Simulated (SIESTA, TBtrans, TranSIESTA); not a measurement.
# 1,2-ethanediamine between two Cu chains: current against bias, fitted and tested on a withheld row

System: 1,2-ethanediamine between two Cu chains, 12 Cu, 2 N, 8 H and 2 C in the cell. Cell as run: a = 9.048, b = 9.000, c = 32.554 Å, angles 90.0, 90.0, 90.0°, 24 atoms.

Method: LDA, numerical atomic orbitals (DZP), PseudoDojo norm-conserving files converted to PSML; open system by non-equilibrium Green functions (SIESTA 5.4.2, TranSIESTA 5.4.2 and TBtrans 5.4.2). The geometry stands as built, unrelaxed; at zero bias the first case bears forces up to 1.3 eV/Å on atoms away from the electrode layers.

Current through one cell, both spins, from the zero-bias transmission.

Computed values, one withheld:

| bias (V) | current (μA) |
| --- | --- |
| 0 | 0.000 |
| 0.25 | 0.342 |
| 0.5 | 0.654 |
| 0.75 | 0.952 |
| 1 | 1.236 |
| 1.25 | ? |
| 1.5 | 1.789 |

**Question.** Choose a law, fit it, and give the withheld current (bias = 1.25 V).

**Law.** With a transmission fixed at zero bias and a window split evenly, the current is odd in the bias: the first term is the conductance and the next ones follow the change of the transmission across the window. In symbols, I = c1 V + c3 V³ + c5 V⁵, with current in μA.

**Fit.** Least squares on 5 rows gives c1 = 1.34766, c3 = -0.15036 and c5 = 0.036234.

| bias (V) | computed | fit | computed − fit |
| --- | --- | --- | --- |
| 0.25 | 0.342 | 0.3346 | 0.0074 |
| 0.5 | 0.654 | 0.6562 | -0.0022 |
| 0.75 | 0.952 | 0.9559 | -0.0039 |
| 1 | 1.236 | 1.2335 | 0.0025 |
| 1.5 | 1.789 | 1.7892 | -0.0002 |

In this fit the linear term is a conductance of 0.0174 G₀ (G₀ = 77.48 μS).

**Prediction.** At bias = 1.25 V the law predicts 1.5015 μA. The computed value is 1.513 μA, 0.0115 above the prediction (0.8 % of it). The row lies between fitted rows, so this is an interpolation. The miss is 2.9 times the rms residual of the fit, 0.0040.

Measured cost of this study's runs, whether or not they are used above (TBtrans, transmission, LDA, Cu6H4CN, 24 atoms, k-mesh 1×1×2, basis DZP, transverse mesh 1×1): 6 runs, 3 to 4.3 s each, on 4 MPI ranks of Intel Xeon Platinum 8375C at 2.90GHz (Ice Lake), shared host.

Each time is that of one step. Some steps read the files of earlier runs, which need not all be listed here.

[Hosts, paths, dates, database ids (printed as entryN), source tags and the programs' standing remarks are cut or masked in the printed files.]
